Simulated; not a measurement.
# Sc on Ir(100): change of the work function

Aim: the work function of Ir(100) at several coverages of Sc (bridge site), and the dipole that each adsorbate carries.

Calculated with an electronic-structure code; plane-wave DFT, PBE, built-in PAW.

## (1) The structure

The cell holds 4 atoms: 4 Ir. Cell: a = 2.715 Å, b = 2.715 Å, c = 23.760 Å, α = 90.0°, β = 90.0°, γ = 90.0°. Vacuum lies along c.

## (2) The clean slab

The bare slab comes first, as the zero from which every change is counted. The two lowest layers are held at bulk places and the upper ones relax. The dipole correction removes the false field that a one-sided slab makes across the periodic vacuum, so each face gets a flat vacuum level of its own.

input.yaml

```yaml
crystal:
  lattice:
    - [2.7152900398, 0.0, 0.0]
    - [0.0, 2.7152900398, 0.0]
    - [0.0, 0.0, 23.76]
  atoms:
    - { symbol: Ir, position: [0.5, 0.5, 0.3787878788] }
    - { symbol: Ir, position: [0.0, 0.0, 0.4595959596] }
    - { symbol: Ir, position: [0.5, 0.5, 0.5404040404] }
    - { symbol: Ir, position: [0.0, 0.0, 0.6212121212] }
kpoints:
  mp_grid: { grid: [11, 11, 1] }
hamiltonian:
  xc: pbe
scf:
  occupations: { method: fermi_dirac, width: 0.1 }
  convergence: { dr2_threshold: 1.0e-08 }
efield:
  axis: 3
  dipole_correction: true
  ramp_position: 0.97
  ramp_width: 0.06
relax:
  f_tol: 0.02
  max_steps: 60
  constraints: [{ sites: [0, 1] }]
output:
  write_potential: true
  write_density: true
  volumetric_format: npy
```

Command:

```
$ dft run input.yaml --threads 8 --pin off --max-ram 12288MiB --backend cpu --events-out ev --progress --plain --runs-dir out
```

Numbers of over 12 decimals in the logs are rounded to 6 here.

Log:

```text
Engine: dft, x86_64-unknown-linux-gnu
Pseudopotentials: kind: paw
Pseudopotential: Ir, paw, valence charge 17, recommended cutoff 420 eV (normal), Ir.paw
Functional definition: PBE
  parameter kappa = 0.804
  parameter beta = 0.066725
  exchange = pbe_x(kappa = kappa, mu = beta*pi^2/3)
  correlation = pbe_c(beta = beta)
Crystal: 4 atoms, lattice volume = 175.178 Å³
Basis set: ecut = 420 eV, 3491 PW (Γ), exchange–correlation on 40×40×320 points (8 copies of the dense FFT grid, shifted against one another)
Bands: 41, of which v1, the nominal top of the filled ones, is band 34 counted from 1 (33 counted from 0)
Symmetry: 8 space group operations
k-points: 21 of 121
Non-local potential: Ir, projectors of the file, l = 0: 3, l = 1: 2, l = 2: 2, l = 3: 1
PAW form: soft (Blöchl's): semilocal exchange-correlation on the pseudo side does not see the compensation charge
PAW one-centre angular grid: Ir, 590 points (default); XC on 64 Gauss nodes
Initial density: superposition of atomic densities (neutral atoms: chi_scale 0, normalization atom), corrected by the library's trained network
Initial wavefunctions: pseudopotential atomic-orbital guess
Functional: x = pbe(κ = 0.804, μ = 0.219515), c = pbe(β = 0.066725)
SCF iter   1: F=—  HF=-47738.584378 eV  |F-HF|=—  |Δ(HF+E_count)|=         —  Δρ=7.02e-3  dr2=6.47e-1  ethr=1.77e-3  p=0.000 e·Å  D=1.63e-13 V/Å  ΔV_dip=-0.00 eV  dr2_dipole=9.02e-7  V_vac-E_F(+/−)=5.13/5.13 eV  ⟨swp⟩=8.0  Hψ=3854  notcnv=0
efield: sawtooth ramp at fractional position 0.9700 (set: `efield.ramp_position`, or a place that a band, a saddle search or an elastic batch's reference lends), width 0.0600; the density the first Hamiltonian is built on has a dipole p = 0.000 e·Å; the dipole correction subtracts the counter field D = 1.63e-13 V/Å, which shifts the + side's vacuum level by -0.00 eV against the − side's; the planar-averaged density in the ramp window peaks in size at 9.4e-7 e/Å³
preconditioner: auto → LDOS  [metal: Δε(μ)=0.019 eV  Ē_g=5.964 eV  σ=0.100 eV  W_gap=0.05  n_scr=28 (ndim 8)  ℏωp=16.8 eV  f_vac=0.604  D(μ)=5.51/eV (n_scr^D=38)  β→1.0]
SCF iter   2: F=—  HF=-47738.564760 eV  |F-HF|=—  |Δ(HF+E_count)|=   1.96e-2  Δρ=3.60e-3  dr2=3.62e-2  ethr=9.52e-4  p=-0.000 e·Å  D=-5.25e-5 V/Å  ΔV_dip=0.00 eV  dr2_dipole=8.05e-7  V_vac-E_F(+/−)=5.47/5.47 eV  ⟨swp⟩=2.4  Hψ=1196  notcnv=0  defer=1
SCF iter   3: F=—  HF=-47738.564214 eV  |F-HF|=—  |Δ(HF+E_count)|=   5.45e-4  Δρ=2.20e-3  dr2=2.18e-2  ethr=5.32e-5  p=-0.000 e·Å  D=-8.49e-6 V/Å  ΔV_dip=0.00 eV  dr2_dipole=7.95e-8  V_vac-E_F(+/−)=5.45/5.45 eV  ⟨swp⟩=3.1  Hψ=1782  notcnv=0  defer=1
SCF iter   4: F=—  HF=-47738.560130 eV  |F-HF|=—  |Δ(HF+E_count)|=   4.08e-3  Δρ=3.44e-4  dr2=3.36e-4  ethr=3.20e-5  p=-0.000 e·Å  D=-1.22e-5 V/Å  ΔV_dip=0.00 eV  dr2_dipole=3.89e-8  V_vac-E_F(+/−)=5.51/5.51 eV  ⟨swp⟩=2.0  Hψ=1265  notcnv=0  defer=1
SCF iter   5: F=—  HF=-47738.560143 eV  |F-HF|=—  |Δ(HF+E_count)|=   1.33e-5  Δρ=1.58e-4  dr2=1.77e-4  ethr=4.94e-7  p=-0.000 e·Å  D=-6.36e-6 V/Å  ΔV_dip=0.00 eV  dr2_dipole=6.25e-9  V_vac-E_F(+/−)=5.53/5.53 eV  ⟨swp⟩=3.0  Hψ=1658  notcnv=0  defer=1
SCF iter   6: F=—  HF=-47738.560125 eV  |F-HF|=—  |Δ(HF+E_count)|=   1.84e-5  Δρ=5.79e-5  dr2=8.80e-6  ethr=2.60e-7  p=-0.000 e·Å  D=-8.28e-7 V/Å  ΔV_dip=0.00 eV  dr2_dipole=2.80e-10  V_vac-E_F(+/−)=5.55/5.55 eV  ⟨swp⟩=2.0  Hψ=1260  notcnv=0  defer=1
SCF iter   7: F=—  HF=-47738.560160 eV  |F-HF|=—  |Δ(HF+E_count)|=   3.49e-5  Δρ=1.69e-5  dr2=6.59e-7  ethr=1.29e-8  p=-0.000 e·Å  D=-2.65e-7 V/Å  ΔV_dip=0.00 eV  dr2_dipole=1.77e-10  V_vac-E_F(+/−)=5.55/5.55 eV  ⟨swp⟩=2.8  Hψ=1533  notcnv=0  defer=1
SCF iter   8: F=—  HF=-47738.560161 eV  |F-HF|=—  |Δ(HF+E_count)|=   1.75e-6  Δρ=5.60e-6  dr2=7.30e-8  ethr=9.68e-10  p=-0.000 e·Å  D=-9.74e-8 V/Å  ΔV_dip=0.00 eV  dr2_dipole=1.19e-11  V_vac-E_F(+/−)=5.55/5.55 eV  ⟨swp⟩=2.4  Hψ=1435  notcnv=0  defer=1
SCF iter   9: F=-47738.560162 eV  HF=-47738.560161 eV  |F-HF|=1.85e-8  |Δ(HF+E_count)|=   9.74e-8  Δρ=1.56e-6  dr2=4.84e-9  ethr=1.47e-11  p=-0.000 e·Å  D=-5.40e-8 V/Å  ΔV_dip=0.00 eV  dr2_dipole=2.02e-12  V_vac-E_F(+/−)=5.55/5.55 eV  ⟨swp⟩=11.0  Hψ=6814  notcnv=0
SCF 1 converged in 9 iterations: F = -47738.560162 eV  dr2 = 4.84e-9
  greatest PAW one-centre occupation: 1.000 electrons in one spin orbital (limit 2), on the Ir atom at site 1 (counted from 0), in its partial waves of l = 0
relax step   1: F+E_penalty+E_count = -47738.56016151 eV  Δ(F+E_penalty+E_count) = +0.000e0 eV  max|allowed force component| = 8.575e-1 eV/Å  Δτ_max = 0.0000 Å  (9 SCF iters, accepted)
Initial density: handed on by an earlier stage of this run
Initial wavefunctions: those handed on with the density
iter 1 solved again at ethr=2.87e-4 eV; its pass at ethr=3.10e-3 eV (dr2=1.95e-1 eV) is discarded
SCF iter   1: F=—  HF=-47738.577545 eV  |F-HF|=—  |Δ(HF+E_count)|=         —  Δρ=5.24e-3  dr2=1.84e-1  ethr=2.87e-4  p=0.000 e·Å  D=1.59e-8 V/Å  ΔV_dip=-0.00 eV  dr2_dipole=5.01e-2  V_vac-E_F(+/−)=5.53/5.53 eV  ⟨swp⟩=2.0  Hψ=3250  notcnv=0  defer=1
efield: sawtooth ramp at fractional position 0.9700 (set: `efield.ramp_position`, or a place that a band, a saddle search or an elastic batch's reference lends), width 0.0600; the density the first Hamiltonian is built on has a dipole p = 0.000 e·Å; the dipole correction subtracts the counter field D = 1.59e-8 V/Å, which shifts the + side's vacuum level by -0.00 eV against the − side's; the planar-averaged density in the ramp window peaks in size at 5.0e-6 e/Å³
preconditioner: auto → LDOS  [metal: Δε(μ)=0.011 eV  Ē_g=6.069 eV  σ=0.100 eV  W_gap=0.03  n_scr=28 (ndim 8)  ℏωp=16.8 eV  f_vac=0.605  D(μ)=5.74/eV (n_scr^D=38)  β→1.0]
SCF iter   2: F=—  HF=-47738.577173 eV  |F-HF|=—  |Δ(HF+E_count)|=   3.72e-4  Δρ=2.77e-3  dr2=3.07e-2  ethr=2.71e-4  p=0.002 e·Å  D=2.18e-3 V/Å  ΔV_dip=-0.05 eV  dr2_dipole=1.14e-4  V_vac-E_F(+/−)=5.53/5.58 eV  ⟨swp⟩=2.0  Hψ=1377  notcnv=0  defer=1
SCF iter   3: F=—  HF=-47738.569096 eV  |F-HF|=—  |Δ(HF+E_count)|=   8.08e-3  Δρ=5.76e-4  dr2=1.57e-3  ethr=4.51e-5  p=0.001 e·Å  D=8.77e-4 V/Å  ΔV_dip=-0.02 eV  dr2_dipole=2.30e-4  V_vac-E_F(+/−)=5.56/5.58 eV  ⟨swp⟩=2.4  Hψ=1384  notcnv=0  defer=1
SCF iter   4: F=—  HF=-47738.568849 eV  |F-HF|=—  |Δ(HF+E_count)|=   2.47e-4  Δρ=1.79e-4  dr2=1.32e-4  ethr=2.31e-6  p=0.001 e·Å  D=8.01e-4 V/Å  ΔV_dip=-0.02 eV  dr2_dipole=1.18e-5  V_vac-E_F(+/−)=5.56/5.58 eV  ⟨swp⟩=2.9  Hψ=1579  notcnv=0  defer=1
[...]
SCF iter   2: F=—  HF=-47738.586941 eV  |F-HF|=—  |Δ(HF+E_count)|=   1.01e-3  Δρ=1.24e-3  dr2=7.43e-3  ethr=9.36e-5  p=-0.000 e·Å  D=-9.14e-5 V/Å  ΔV_dip=0.00 eV  dr2_dipole=4.11e-4  V_vac-E_F(+/−)=5.58/5.58 eV  ⟨swp⟩=2.0  Hψ=1370  notcnv=0  defer=1
SCF iter   3: F=—  HF=-47738.585295 eV  |F-HF|=—  |Δ(HF+E_count)|=   1.65e-3  Δρ=2.94e-4  dr2=4.73e-4  ethr=1.09e-5  p=0.000 e·Å  D=3.75e-4 V/Å  ΔV_dip=-0.01 eV  dr2_dipole=1.06e-4  V_vac-E_F(+/−)=5.57/5.58 eV  ⟨swp⟩=2.8  Hψ=1483  notcnv=0  defer=1
SCF iter   4: F=—  HF=-47738.585257 eV  |F-HF|=—  |Δ(HF+E_count)|=   3.74e-5  Δρ=8.64e-5  dr2=2.12e-5  ethr=6.96e-7  p=0.000 e·Å  D=3.21e-4 V/Å  ΔV_dip=-0.01 eV  dr2_dipole=2.28e-6  V_vac-E_F(+/−)=5.57/5.58 eV  ⟨swp⟩=2.4  Hψ=1401  notcnv=0  defer=1
SCF iter   5: F=—  HF=-47738.585278 eV  |F-HF|=—  |Δ(HF+E_count)|=   2.08e-5  Δρ=3.51e-5  dr2=1.43e-6  ethr=3.12e-8  p=0.000 e·Å  D=3.84e-4 V/Å  ΔV_dip=-0.01 eV  dr2_dipole=1.80e-9  V_vac-E_F(+/−)=5.57/5.58 eV  ⟨swp⟩=2.3  Hψ=1298  notcnv=0  defer=1
SCF iter   6: F=—  HF=-47738.585293 eV  |F-HF|=—  |Δ(HF+E_count)|=   1.46e-5  Δρ=9.20e-6  dr2=2.52e-7  ethr=2.11e-9  p=0.000 e·Å  D=4.40e-4 V/Å  ΔV_dip=-0.01 eV  dr2_dipole=2.67e-9  V_vac-E_F(+/−)=5.56/5.58 eV  ⟨swp⟩=2.2  Hψ=1520  notcnv=0  defer=1
SCF iter   7: F=—  HF=-47738.585293 eV  |F-HF|=—  |Δ(HF+E_count)|=   4.82e-7  Δρ=3.72e-6  dr2=4.57e-8  ethr=3.71e-10  p=0.000 e·Å  D=4.57e-4 V/Å  ΔV_dip=-0.01 eV  dr2_dipole=1.24e-11  V_vac-E_F(+/−)=5.56/5.57 eV  ⟨swp⟩=2.6  Hψ=1464  notcnv=0  defer=1
SCF iter   8: F=-47738.585293 eV  HF=-47738.585293 eV  |F-HF|=1.40e-8  |Δ(HF+E_count)|=   5.82e-8  Δρ=1.26e-6  dr2=5.36e-9  ethr=1.47e-11  p=0.000 e·Å  D=4.76e-4 V/Å  ΔV_dip=-0.01 eV  dr2_dipole=2.64e-10  V_vac-E_F(+/−)=5.56/5.57 eV  ⟨swp⟩=11.1  Hψ=6630  notcnv=0
SCF 3 converged in 8 iterations: F = -47738.585293 eV  dr2 = 5.36e-9
relax step   3: F+E_penalty+E_count = -47738.58529312 eV  Δ(F+E_penalty+E_count) = -1.642e-2 eV  max|allowed force component| = 3.401e-2 eV/Å  Δτ_max = 0.0287 Å  (8 SCF iters, accepted)
[...]
relax step   4: F+E_penalty+E_count = -47738.58520070 eV  Δ(F+E_penalty+E_count) = +9.242e-5 eV  max|allowed force component| = 2.848e-2 eV/Å  Δτ_max = 0.0091 Å  (7 SCF iters, rejected (line search))
SCF iter   1: F=—  HF=-47738.585383 eV  |F-HF|=—  |Δ(HF+E_count)|=         —  Δρ=3.78e-4  dr2=1.21e-3  ethr=1.42e-5  p=0.000 e·Å  D=5.01e-4 V/Å  ΔV_dip=-0.01 eV  dr2_dipole=3.97e-4  V_vac-E_F(+/−)=5.56/5.57 eV  ⟨swp⟩=2.1  Hψ=1721  notcnv=0  defer=1
efield: sawtooth ramp at fractional position 0.9700 (set: `efield.ramp_position`, or a place that a band, a saddle search or an elastic batch's reference lends), width 0.0600; the density the first Hamiltonian is built on has a dipole p = 0.000 e·Å; the dipole correction subtracts the counter field D = 5.01e-4 V/Å, which shifts the + side's vacuum level by -0.01 eV against the − side's; the planar-averaged density in the ramp window peaks in size at 4.2e-6 e/Å³
preconditioner: auto → LDOS  [metal: Δε(μ)=0.027 eV  Ē_g=6.023 eV  σ=0.100 eV  W_gap=0.07  n_scr=28 (ndim 8)  ℏωp=16.8 eV  f_vac=0.604  D(μ)=5.74/eV (n_scr^D=38)  β→1.0]
SCF iter   2: F=—  HF=-47738.585324 eV  |F-HF|=—  |Δ(HF+E_count)|=   5.83e-5  Δρ=1.09e-4  dr2=1.02e-4  ethr=1.77e-6  p=0.000 e·Å  D=4.51e-4 V/Å  ΔV_dip=-0.01 eV  dr2_dipole=2.77e-5  V_vac-E_F(+/−)=5.56/5.57 eV  ⟨swp⟩=2.0  Hψ=1367  notcnv=0  defer=1
SCF iter   3: F=—  HF=-47738.585324 eV  |F-HF|=—  |Δ(HF+E_count)|=   5.81e-7  Δρ=8.07e-5  dr2=2.26e-5  ethr=1.50e-7  p=0.000 e·Å  D=4.68e-4 V/Å  ΔV_dip=-0.01 eV  dr2_dipole=4.24e-8  V_vac-E_F(+/−)=5.56/5.57 eV  ⟨swp⟩=3.0  Hψ=1693  notcnv=0  defer=1
SCF iter   4: F=—  HF=-47738.585338 eV  |F-HF|=—  |Δ(HF+E_count)|=   1.46e-5  Δρ=1.43e-5  dr2=7.70e-7  ethr=3.33e-8  p=0.000 e·Å  D=4.52e-4 V/Å  ΔV_dip=-0.01 eV  dr2_dipole=1.38e-8  V_vac-E_F(+/−)=5.56/5.57 eV  ⟨swp⟩=2.4  Hψ=1450  notcnv=0  defer=1
SCF iter   5: F=—  HF=-47738.585351 eV  |F-HF|=—  |Δ(HF+E_count)|=   1.26e-5  Δρ=4.45e-6  dr2=3.68e-8  ethr=1.13e-9  p=0.000 e·Å  D=4.70e-4 V/Å  ΔV_dip=-0.01 eV  dr2_dipole=1.34e-9  V_vac-E_F(+/−)=5.56/5.57 eV  ⟨swp⟩=2.5  Hψ=1580  notcnv=0  defer=1
SCF iter   6: F=-47738.585351 eV  HF=-47738.585351 eV  |F-HF|=3.20e-8  |Δ(HF+E_count)|=   1.94e-7  Δρ=1.42e-6  dr2=7.67e-9  ethr=1.47e-11  p=0.000 e·Å  D=4.75e-4 V/Å  ΔV_dip=-0.01 eV  dr2_dipole=3.61e-10  V_vac-E_F(+/−)=5.56/5.57 eV  ⟨swp⟩=10.9  Hψ=6609  notcnv=0
SCF 5 converged in 6 iterations: F = -47738.585351 eV  dr2 = 7.67e-9
relax step   5: F+E_penalty+E_count = -47738.58535135 eV  Δ(F+E_penalty+E_count) = -5.823e-5 eV  max|allowed force component| = 3.087e-4 eV/Å  Δτ_max = 0.0035 Å  (6 SCF iters, accepted)
NSCF: frozen V_eff on 21 k-points
the band table was solved once a step of the walk had ended and its energy, with any forces and stress, was formed, with the checks that follow a solve (4277 applications of the Hamiltonian). They found nothing against the state; the energy, forces and stress were not computed again (output.eigenvalues in the input reference)
WARN: The output density's exchange-correlation potential varies sharply where the density is thin. Do not read a vacuum level from v_tot or v_xc, or from such a field of the output density. On a cell that repeats whose density bears no net charge and no dipole along the vacuum's axis use v_es (v_loc + v_h of the components); under efield.dipole_correction with no amplitude use v_es + v_field, which holds any externa [...]
SCF converged after 6 iterations
Free energy (F): -47738.585351 eV
Harris-Foulkes:  -47738.585351 eV  (|F-HF|=3.20e-8)
Internal energy: -47738.399720 eV  (E = F + TS)
E sigma→0 (E₀):  -47738.492536 eV
Entropy (-TS):   -0.185631 eV (-46.408 meV/atom)
Fermi energy:    4.533024 eV
Dipole field:    D = 0.000448 V/Å  (p = 0.000433 e·Å, saw-weighted, corrected)
Work function:   Φ+ = 5.5623 eV   Φ− = 5.5729 eV
Levels:          The Fermi level and band energies are counted from a zero that moves with the ramp; work functions are not
--- Per-component energies (eV) ---
  E_band       = -1742.847627
  E_kinetic    = 2485.639138
  E_local      = -108957.000604  (includes V_loc(G=0)·N_el)
  E_nonlocal   = 292.594751
  E_hartree    = 53278.981432
  E_xc         = -1067.334511
  E_vxc        = -1194.110120  (∫ρ·V_xc dr)
  E_paw        = -36893.863223  (= ΣΔE_a)
  E_vpaw       = -927.939208  (= ΣTr[D̂ρ^β])
  E_aug_tail   = 0.000225  (compensation charges beyond the density's cutoff)
  E_efield     = 0.000000  (sawtooth field / dipole correction)
  E_vefield    = -0.000236  (∫n·V_field dr)
  E_ewald      = 43122.583071
  E_smearing   = -0.185631  (= −TS)
  E_closure    = 0.000000  (closes the sum)
  Σ components = -47738.585351   (vs F -47738.585351, Δ=0.00e0)
--- Forces (eV/Å), atoms counted from 1 ---
  atom   1  Ir     0.00000000     0.00000000     0.62766899
  atom   2  Ir    -0.00000000     0.00000000    -0.62706367
  atom   3  Ir    -0.00000000     0.00000000    -0.00030866
  atom   4  Ir    -0.00000000     0.00000000    -0.00027229
  max |Σ_I F_I| component: 2.44e-5 eV/Å
--- Band table (eV; the first three rows and the last of 21) ---
  k-point 0: bands = [... 30 lower, 3.1853, 3.6896, 4.3762, 4.4577, 4.4577, 4.6555, 5.3321, 5.5797, ... 3 higher]
  k-point 1: bands = [... 30 lower, 3.2180, 3.5807, 3.6199, 3.8227, 4.5951, 4.8457, 5.0581, 5.4072, ... 3 higher]
  k-point 2: bands = [... 30 lower, 3.1187, 3.3343, 3.3944, 3.4710, 4.3844, 4.6736, 4.7374, 5.3763, ... 3 higher]
  k-point 20: bands = [... 30 lower, 4.9491, 5.0186, 5.5535, 5.8362, 6.3439, 6.5302, 7.4516, 8.8027, ... 3 higher]
--- Relaxed structure (5 steps of the walk, 4 accepted, 0 SCFs on fresh bases) ---
  F+E_penalty+E_count = -47738.58535135 eV   max|allowed force component| = 3.087e-4 eV/Å
  atoms:
    - { symbol: Ir, position: [0.5, 0.5, 0.3787878788] }
    - { symbol: Ir, position: [0.0, 0.0, 0.4595959596] }
    - { symbol: Ir, position: [0.5, 0.5, 0.542406] }
    - { symbol: Ir, position: [0, 0.0, 0.620517] }
```

Elapsed: 6.2 s, on 8 threads of Intel Xeon 6975P-C (Granite Rapids), shared host; peak memory 0.71 GiB.

The steps of the relaxation:

```tsv
step	energy less that of the first step (eV)	largest force component (eV/Å)
1	0.0000	0.8575
2	-0.0087	0.6937
3	-0.0251	0.0340
4	-0.0250	0.0285
5	-0.0252	0.0003
```

Relaxation step 4 was tried and not accepted.

Forces are held to the 8 operations that the run works with; a distortion that breaks them can't arise in this run.

The atoms that moved most (Å):

```tsv
atom	dx	dy	dz	length
Ir3	0.000	0.000	0.048	0.048
Ir4	0.000	0.000	-0.017	0.017
```

The relaxed structure:

```cif
data_structure
_symmetry_space_group_name_H-M 'P 1'
_symmetry_Int_Tables_number 1
_cell_length_a 2.7153
_cell_length_b 2.7153
_cell_length_c 23.7600
_cell_angle_alpha 90.000
_cell_angle_beta 90.000
_cell_angle_gamma 90.000
_cell_volume 175.18
loop_
_atom_site_label
_atom_site_type_symbol
_atom_site_fract_x
_atom_site_fract_y
_atom_site_fract_z
_atom_site_occupancy
Ir1 Ir 0.50000 0.50000 0.37879 1
Ir2 Ir 0.00000 0.00000 0.45960 1
Ir3 Ir 0.50000 0.50000 0.54241 1
Ir4 Ir 0.00000 0.00000 0.62052 1
```

This step gave:

```yaml
energy_at_zero_smearing: -47738.4925 eV
work_function_upper_face: 5.562 eV
dipole_along_the_normal: 4.33e-4 e·Å
```

Running mean over 1.92 Å of the planar mean; the ramp of the sawtooth is left out. Electron's electrostatic potential energy less the Fermi level against z:

```tsv
z (Å)	electron's electrostatic potential energy less the Fermi level (eV)
3	5.57
4	5.57
5	5.57
6	5.52
7	4.75
8	-3.50
9	-12.3
10	-13.2
11	-13.3
12	-13.0
13	-13.7
14	-13.9
15	-11.5
16	-0.288
17	5.14
18	5.53
19	5.56
20	5.56
```

The relaxation took 5 steps and lowered the energy by 0.025 eV; the largest force on the free atoms ends at 3.1e-4 eV/Å.

The work function of the upper face is 5.56 eV.

[end of part 1 of 5]

[Logs are printed without paths, hosts, clocks, repeated set-up lines and the standing remarks that a program may print on its own settings, such as how far it seeks lower states.]

[Hosts, paths, dates, database ids (printed as entryN), source tags and the programs' standing remarks are cut or masked in the printed files.]

[Maps of the electrostatic potential energy from the program leave out the sawtooth potential of an applied field or a dipole correction, so their vacuum need not be flat; planar profiles and work functions include it.]
